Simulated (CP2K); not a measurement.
**Core excitations of cyclopentanone**

Aim: the absorption lines of gas-phase cyclopentanone (C K edge), atom by atom, and how they depend on functional, basis and the core-level correction.

Method: linear-response TDDFT with core-valence separation, all-electron GAPW, in CP2K 2026.2.

## 1. The structure

Bond lengths: O1–C2 1.224 Å, C2–C3 1.507 Å, C3–C4 1.524 Å, C4–C5 1.523 Å, C2–C6 1.507 Å, C5–C6 1.523 Å, C3–H7 1.092 Å, C3–H8 1.094 Å, C4–H9 1.094 Å, C4–H10 1.097 Å, C5–H11 1.097 Å, C5–H12 1.094 Å, C6–H13 1.094 Å, C6–H14 1.092 Å. Angles: O1–C2–C3 123.9°, O1–C2–C6 123.9°, C3–C2–C6 112.2°, C2–C3–C4 101.8°, C2–C3–H7 111.4°, C2–C3–H8 109.0°, C4–C3–H7 111.9°, C4–C3–H8 111.5°, H7–C3–H8 111.0°, C3–C4–C5 104.5°, C3–C4–H9 112.1°, C3–C4–H10 110.0°, C5–C4–H9 112.4°, C5–C4–H10 109.9°.

## 2. Geometry

The start structure is a rough guess, built from the bonding pattern.

Input file run.inp:

```
&GLOBAL
  PROJECT mol
  RUN_TYPE GEO_OPT
  PRINT_LEVEL LOW
  PREFERRED_DIAG_LIBRARY SCALAPACK
&END GLOBAL
&MOTION
  &GEO_OPT
    OPTIMIZER BFGS
    MAX_ITER 60
    MAX_FORCE 6.0E-4
    MAX_DR 6.0E-3
    RMS_DR 3.0E-3
  &END GEO_OPT
&END MOTION
&FORCE_EVAL
  &DFT
    BASIS_SET_FILE_NAME BASIS_MOLOPT_UZH
    POTENTIAL_FILE_NAME POTENTIAL_UZH
    CHARGE 0
    &MGRID
      CUTOFF 320
      REL_CUTOFF 40
    &END MGRID
    &SCF
      EPS_SCF 1.0E-6
      MAX_SCF 60
    &END SCF
    &XC
      &XC_FUNCTIONAL PBE
      &END XC_FUNCTIONAL
    &END XC
  &END DFT
  &SUBSYS
    &CELL
      ABC 12 12 12
      PERIODIC XYZ
    &END CELL
    &TOPOLOGY
      &CENTER_COORDINATES
      &END CENTER_COORDINATES
    &END TOPOLOGY
    &COORD
      O     1.053900    2.264200   -0.409200
      C     0.544100    1.168900   -0.211200
      C     1.331000   -0.101100   -0.016400
      C     0.241800   -1.160800   -0.125200
      C    -1.006100   -0.481100    0.421900
      C    -0.942500    0.935700   -0.134400
      H     2.093400   -0.220100   -0.788900
      H     1.781700   -0.091300    0.980000
      H     0.496100   -2.070600    0.426400
      H     0.087100   -1.434300   -1.176200
      H    -0.967300   -0.456700    1.517900
      H    -1.924300   -0.997900    0.128100
      H    -1.363700    0.989200   -1.142300
      H    -1.425100    1.655900    0.529500
    &END COORD
    &KIND O
      BASIS_SET TZV2P-MOLOPT-PBE-GTH-q6
      POTENTIAL GTH-PBE-q6
    &END KIND
    &KIND C
      BASIS_SET TZV2P-MOLOPT-PBE-GTH-q4
      POTENTIAL GTH-PBE-q4
    &END KIND
    &KIND H
      BASIS_SET TZV2P-MOLOPT-PBE-GTH-q1
      POTENTIAL GTH-PBE-q1
    &END KIND
  &END SUBSYS
&END FORCE_EVAL
```

The run is started by

```
OMP_NUM_THREADS=2 cp2k.psmp -i run.inp -o run.out
```

Numbers of over 12 decimals in the logs are rounded to 6 here.

The log of the run:

```text
 [... set-up and first SCF ...]
    14 DIIS/Diag.  0.16E-05    1.0     0.00000080       -49.2208521521 -1.49E-12
  *** SCF run converged in    14 steps ***
  Electronic density on regular grids:        -33.9999999914        0.0000000086
  Core density on regular grids:               33.9999999976       -0.0000000024
  Total charge density on r-space grids:        0.0000000062
  Total charge density g-space grids:           0.0000000062
  Overlap energy of the core charge distribution:               2.68084e-06
[...]
Total charge density on r-space grids:        0.0000000322
  Total charge density g-space grids:           0.0000000322
  Overlap energy of the core charge distribution:               2.38485e-06
  Self energy of the core charge distribution:               -119.450676
  Core Hamiltonian energy:                                     36.719960
  Hartree energy:                                              48.605367
  Exchange-correlation energy:                                -15.100320
  Total energy:                                               -49.225667
 ENERGY| Total FORCE_EVAL ( QS ) energy [hartree]            -49.225667
```

Wall time 2.7 min (2 threads of Arm Neoverse V2, shared host); peak memory 1 GiB; 4.7 min of CPU time.

The optimisation converged. Bond lengths (Å): O1–C2 1.220, C2–C3 1.531, C2–C6 1.531, C3–C4 1.536, C4–C5 1.546, C5–C6 1.535, C–H 1.097 to 1.103.

## 3. C K edge, PBEh(45%), aug-cc-pVDZ

One atom of each bonding pattern is excited: C2 (bonded to 2 C and O), C3 (bonded to 2 C and 2 H), counted 2 times and C4 (bonded to 2 C and 2 H), counted 2 times.

Input file run.inp:

```
&GLOBAL
  PROJECT mol
  RUN_TYPE ENERGY
  PRINT_LEVEL LOW
  PREFERRED_DIAG_LIBRARY SCALAPACK
&END GLOBAL
&FORCE_EVAL
  &DFT
    BASIS_SET_FILE_NAME EMSL_BASIS_SETS
    POTENTIAL_FILE_NAME POTENTIAL
    AUTO_BASIS RI_XAS MEDIUM
    CHARGE 0
    &MGRID
      CUTOFF 300
      REL_CUTOFF 50
      NGRIDS 5
    &END MGRID
    &QS
      METHOD GAPW
    &END QS
    &POISSON
      PERIODIC NONE
      PSOLVER WAVELET
    &END POISSON
    &SCF
      SCF_GUESS ATOMIC
      EPS_SCF 1.0E-07
      MAX_SCF 60
    &END SCF
    &XC
      &XC_FUNCTIONAL
        &HYB_GGA_XC_PBEH
          _BETA 0.45
        &END HYB_GGA_XC_PBEH
      &END XC_FUNCTIONAL
      &HF
        FRACTION 0.45
        &MEMORY
          MAX_MEMORY 6000
        &END MEMORY
      &END HF
    &END XC
    &XAS_TDP
      &DONOR_STATES
        DEFINE_EXCITED BY_INDEX
        ATOM_LIST 2 3 4
        STATE_TYPES 1s 1s 1s
        N_SEARCH 6
        LOCALIZE
      &END DONOR_STATES
      TAMM_DANCOFF T
      N_EXCITED 30
      GRID C 150 200
      &KERNEL
        RI_REGION 3
        &XC_FUNCTIONAL
          &HYB_GGA_XC_PBEH
            _BETA 0.45
          &END HYB_GGA_XC_PBEH
        &END XC_FUNCTIONAL
        &EXACT_EXCHANGE
          FRACTION 0.45
        &END EXACT_EXCHANGE
      &END KERNEL
    &END XAS_TDP
    &LOCALIZE
    &END LOCALIZE
  &END DFT
  &SUBSYS
    &CELL
      ABC 13 13 13
      PERIODIC NONE
    &END CELL
    &TOPOLOGY
      &CENTER_COORDINATES
      &END CENTER_COORDINATES
    &END TOPOLOGY
    &COORD
      O     1.104271    2.293343   -0.405171
      C     0.580792    1.207612   -0.214615
      C     1.318711   -0.122635   -0.041061
      C     0.223660   -1.195747   -0.126074
      C    -1.035717   -0.488974    0.426733
      C    -0.923545    0.945551   -0.108573
      H     2.135938   -0.215701   -0.766813
      H     1.783004   -0.104318    0.959603
      H     0.470036   -2.111735    0.425114
      H     0.059602   -1.481999   -1.175990
      H    -1.002906   -0.480826    1.527024
      H    -1.965665   -0.991629    0.133601
      H    -1.336234    1.026525   -1.128323
      H    -1.411949    1.720533    0.494547
    &END COORD
    &KIND O
      BASIS_SET aug-cc-pVDZ
      POTENTIAL ALL
    &END KIND
    &KIND C
      BASIS_SET aug-cc-pVDZ
      POTENTIAL ALL
    &END KIND
    &KIND H
      BASIS_SET aug-cc-pVDZ
      POTENTIAL ALL
    &END KIND
  &END SUBSYS
&END FORCE_EVAL
```

The log of the run:

```text
[banner, memory and clock lines left out]
 [... set-up lines ...]
 [... banner ...]
 TOTAL NUMBERS AND MAXIMUM NUMBERS
  Total number of            - Atomic kinds:                                   3
                             - Atoms:                                         14
                             - Shell sets:                                    88
                             - Shells:                                        94
                             - Primitive Cartesian functions:                158
                             - Cartesian basis functions:                    222
                             - Spherical basis functions:                    210
  Maximum angular momentum of the orbital basis functions:                     2
 SCF PARAMETERS         Density guess:                                    ATOMIC
                        max_scf:                                              60
                        max_scf_history:                                       0
                        max_diis:                                              4
                        eps_scf:                                        1.00E-07
                        eps_scf_history:                                0.00E+00
                        eps_diis:                                       1.00E-01
                        eps_eigval:                                     1.00E-05
                        level_shift [a.u.]:                             0.000000
                        Mixing method:                           DIRECT_P_MIXING
                        No outer SCF
 Extrapolation method: initial_guess
 Number of electrons:                                                         46
 Number of occupied orbitals:                                                 23
 Number of molecular orbitals:                                                23
 Number of orbital functions:                                                210
 Number of independent orbital functions:                                    210
 SCF WAVEFUNCTION OPTIMIZATION
  Step     Update method      Time    Convergence         Total energy    Change
     1 P_Mix/Diag. 0.40E+00   17.1     0.50227883      -272.0539767655 -2.72E+02
     2 P_Mix/Diag. 0.40E+00    3.3     0.27546543      -271.1140197550  9.40E-01
     3 P_Mix/Diag. 0.40E+00    3.2     0.16324168      -270.7037804321  4.10E-01
     4 P_Mix/Diag. 0.40E+00    3.2     0.10788051      -270.5165092129  1.87E-01
     5 P_Mix/Diag. 0.40E+00    3.2     0.07492524      -270.4259912959  9.05E-02
     6 DIIS/Diag.  0.46E-02    3.1     0.06151762      -270.3797738141  4.62E-02
     7 DIIS/Diag.  0.17E-02    3.2     0.00004284      -270.3224769325  5.73E-02
     8 DIIS/Diag.  0.16E-02    3.2     0.00470804      -270.3224771388 -2.06E-07
     9 DIIS/Diag.  0.34E-02    3.2     0.00102974      -270.3224823196 -5.18E-06
    10 DIIS/Diag.  0.32E-03    3.2     0.00039443      -270.3224851868 -2.87E-06
    11 DIIS/Diag.  0.11E-03    3.1     0.00010344      -270.3224853347 -1.48E-07
    12 DIIS/Diag.  0.50E-04    3.2     0.00003166      -270.3224853496 -1.50E-08
    13 DIIS/Diag.  0.58E-05    3.2     0.00000518      -270.3224853509 -1.32E-09
    14 DIIS/Diag.  0.97E-05    3.2     0.00000462      -270.3224853510 -2.59E-11
    15 DIIS/Diag.  0.89E-05    3.2     0.00000242      -270.3224853510 -1.60E-11
    16 DIIS/Diag.  0.61E-06    3.2     0.00000036      -270.3224853510 -2.03E-11
    17 DIIS/Diag.  0.57E-06    3.2     0.00000037      -270.3224853510 -9.66E-13
    18 DIIS/Diag.  0.14E-06    3.2     0.00000012      -270.3224853510  0.00E+00
    19 DIIS/Diag.  0.68E-07    3.1     0.00000005      -270.3224853510 -1.71E-13
  *** SCF run converged in    19 steps ***
  Electronic density on regular grids:        -34.7970292872       11.2029707128
  Core density on regular grids:               46.0000000000       -0.0000000000
  Hard and soft densities (Lebedev):         -240.0564810365     -228.8535098858
  Total Rho_soft + Rho1_hard - Rho1_soft      -46.0000004379
  Total charge density (r-space):              -0.0000004379
  Total Rho_soft + Rho0_soft (g-space):        -0.0000005188
  Overlap energy of the core charge distribution:               7.22282e-06
  Self energy of the core charge distribution:               -229.757645
  Core Hamiltonian energy:                                    -39.238912
  Hartree energy:                                              85.113292
  Exchange-correlation energy:                                 -9.223257
  Hartree-Fock Exchange energy:                               -16.644921
  GAPW| Exc from hard and soft atomic rho1:                   -12.559875
  GAPW| local Eh = 1 center integrals:                        -48.011174
  Total energy:                                              -270.322485
  !===========================================================================!
  !                              XAS TDP                                      !
  !    Starting TDDFPT driven X-rays absorption spectroscopy calculations     !
  !===========================================================================!
  # Create and initialize the XAS_TDP environment
 LOCALIZE| The spread relative to a set of orbitals is computed
 LOCALIZE| Orbitals to be localized: Those with index between          1 and        6
 LOCALIZE| Spread defined by the Berry phase operator
 LOCALIZE| Optimal unitary transformation generated by Jacobi algorithm
  XAS_TDP| Reference calculation: Restricted Closed-Shell Kohn-Sham
  XAS_TDP| Tamm-Dancoff Approximation (TDA): On
  XAS_TDP| Transition Dipole Representation: VELOCITY
  XAS_TDP| EPS_PGF_XAS: 1.0E-05 (= EPS_PGF_ORB)
  XAS_TDP| EPS_FILTER: 1.0E-10
  XAS_TDP| Radial Grid(s) Info: Kind,  na,  nr
                                   C, 150, 200
  XAS_TDP| RI Region's Radius:  3.00 Ang
  XAS_TDP| XC Kernel Functional(s) used for the kernel:
 [... set-up lines ...]
  XAS_TDP| Exact Exchange Kernel: Yes
  EXACT_EXCHANGE| Scale: 0.450
  EXACT_EXCHANGE| Potential : Coulomb
  EXACT_EXCHANGE| EPS_SCREENING: 1.0E-08
  XAS_TDP| Overlap matrix occupation:  1.00
  # Localizing core orbitals for better identification
    Spread Functional     sum_in -w_i ln(|z_in|^2)    sum_in w_i(1-|z_in|^2)
                          sum_in w_i(1-|z_in|^2)/n
    Initial Spread (Berry) :                 8.2656119506        7.9891282128
                                             1.3315213688
    Localization by iterative Jacobi rotation
    Localization  for spin   1 converged in      3 iterations
    Spread Functional     sum_in -w_i ln(|z_in|^2)    sum_in w_i(1-|z_in|^2)
                          sum_in w_i(1-|z_in|^2)/n
    Total Spread (Berry) :                   0.5455442898        0.5449855461
                                             0.0908309243
  # Diagonalize localized MOs wrt the KS matrix in the subspace of each excited
    atom for better donor state identification.
  # Assign the relevant subset of the    6  lowest energy MOs to excited atoms
                    Associated    Associated        Distance to   MO spread (Ang^2)
  Spin  MO index    atom index     atom kind    MO center (Ang)   -w_i ln(|z_ij|^2)
     1         2             2             C          1.042E-04           2.755E-02
     1         4             4             C          1.027E-05           2.756E-02
     1         6             3             C          1.195E-05           2.756E-02
  # Integrating the xc kernel on the atomic grids ...
      Excited atom, natoms in RI_REGION:
                 2                   12
                 3                   11
                 4                   12
  # Computing the RI 3-center Coulomb integrals ...
  # Computing the RI 3-center Exchange integrals for batch    1(/   2) of 2 atoms of kind: C
  # Start of calculations for donor state of type 1s for atom   3 of kind C
    The following localized MO(s) have been associated with the donor state(s)
    based on the overlap with the components of a minimal STO basis:
                                             Spin   MO index     overlap(sum)
                                                1          6          0.99021
    The next best overlap for spin 1 is 0.00000 for MO with index    1
    Mulliken population analysis retricted to the associated MO(s) yields:
                                                  Spin  MO index     charge
                                                     1         6      0.990
    Calculations done:
    First singlet XAS excitation energy (eV):                282.859950
  # Start of calculations for donor state of type 1s for atom   4 of kind C
    The following localized MO(s) have been associated with the donor state(s)
    based on the overlap with the components of a minimal STO basis:
                                             Spin   MO index     overlap(sum)
                                                1          4          0.99100
    The next best overlap for spin 1 is 0.00000 for MO with index    1
    Mulliken population analysis retricted to the associated MO(s) yields:
                                                  Spin  MO index     charge
                                                     1         4      0.991
    Calculations done:
    First singlet XAS excitation energy (eV):                283.796316
  # Computing the RI 3-center Exchange integrals for batch    2(/   2) of 1 atoms of kind: C
  # Start of calculations for donor state of type 1s for atom   2 of kind C
    The following localized MO(s) have been associated with the donor state(s)
    based on the overlap with the components of a minimal STO basis:
                                             Spin   MO index     overlap(sum)
                                                1          2          0.99554
    The next best overlap for spin 1 is 0.00000 for MO with index    1
    Mulliken population analysis retricted to the associated MO(s) yields:
                                                  Spin  MO index     charge
                                                     1         2      0.996
    Calculations done:
    First singlet XAS excitation energy (eV):                281.787790
  !===========================================================================!
  !     End of TDDFPT driven X-rays absorption spectroscopy calculations      !
  !===========================================================================!
 ENERGY| Total FORCE_EVAL ( QS ) energy [hartree]           -270.322485
```

Elapsed: 89 s, on 2 threads; peak memory 2.3 GiB; 2.7 min of CPU time.

210 basis functions. The leading line of an atom is its first one with 35 % of the strongest within 2.5 eV of its lowest line over the strength cut. The first lines with a strength over 0.0015, states within 0.01 eV together:

```
                               atom  energy (eV)  states  strength, one atom
           C2 (bonded to 2 C and O)       281.79       1              0.0707
                                          288.19       1              0.0015
                                          288.31       1              0.0045
                                          288.57       1              0.0040
                                          289.22       1              0.0269
                                          289.69       2              0.0079
                                          289.90       1              0.0028
C3 (bonded to 2 C and 2 H), 2 alike       284.04       1              0.0089
                                          284.74       1              0.0162
                                          285.05       1              0.0043
                                          285.69       1              0.0062
                                          285.87       1              0.0042
                                          285.95       1              0.0026
                                          286.28       1              0.0030
C4 (bonded to 2 C and 2 H), 2 alike       283.80       1              0.0046
                                          283.95       1              0.0088
                                          284.62       1              0.0173
                                          285.07       1              0.0022
                                          285.80       1              0.0026
                                          285.93       1              0.0021
                                          286.24       1              0.0044
```

On this uncorrected scale the thresholds (GW2X ionisation energy less its shift, from the run below) lie at C2 288.5, C3 286.1 and C4 286.2 eV; lines above them are discretised continuum.

Broadened with Gaussians of full width 0.5 eV, alike atoms added (oscillator strength per eV; rows of zeros left out):

```
E (eV)    sum     C2     C3     C4
281.25  0.005  0.005  0.000  0.000
281.50  0.053  0.053  0.000  0.000
281.75  0.130  0.130  0.000  0.000
282.00  0.081  0.081  0.000  0.000
282.25  0.013  0.013  0.000  0.000
282.50  0.001  0.000  0.001  0.000
282.75  0.002  0.000  0.002  0.000
283.00  0.002  0.000  0.002  0.000
283.25  0.001  0.000  0.000  0.001
283.50  0.011  0.000  0.001  0.010
283.75  0.051  0.000  0.014  0.038
284.00  0.077  0.000  0.033  0.044
284.25  0.053  0.000  0.024  0.028
284.50  0.092  0.000  0.036  0.057
284.75  0.124  0.000  0.067  0.057
285.00  0.070  0.000  0.045  0.024
285.25  0.029  0.000  0.019  0.010
285.50  0.030  0.000  0.023  0.007
285.75  0.060  0.000  0.043  0.017
286.00  0.064  0.000  0.036  0.028
286.25  0.077  0.000  0.029  0.048
286.50  0.158  0.000  0.064  0.095
286.75  0.277  0.000  0.124  0.153
287.00  0.247  0.000  0.121  0.126
287.25  0.150  0.001  0.080  0.069
287.50  0.106  0.002  0.050  0.054
287.75  0.082  0.002  0.044  0.035
288.00  0.083  0.006  0.045  0.033
288.25  0.092  0.014  0.040  0.038
288.50  0.078  0.016  0.027  0.036
288.75  0.049  0.012  0.017  0.019
289.00  0.064  0.031  0.021  0.012
289.25  0.114  0.052  0.034  0.028
289.50  0.100  0.032  0.036  0.033
```

[end of part 1 of 3]

[Banner, clock and machine lines of the logs are left out without a mark of their own.]

[Logs are printed without paths, hosts, clocks, repeated set-up lines and the standing remarks that a program may print on its own settings, such as how far it seeks lower states.]

[Hosts, paths, dates, database ids (printed as entryN), source tags and the programs' standing remarks are cut or masked in the printed files.]
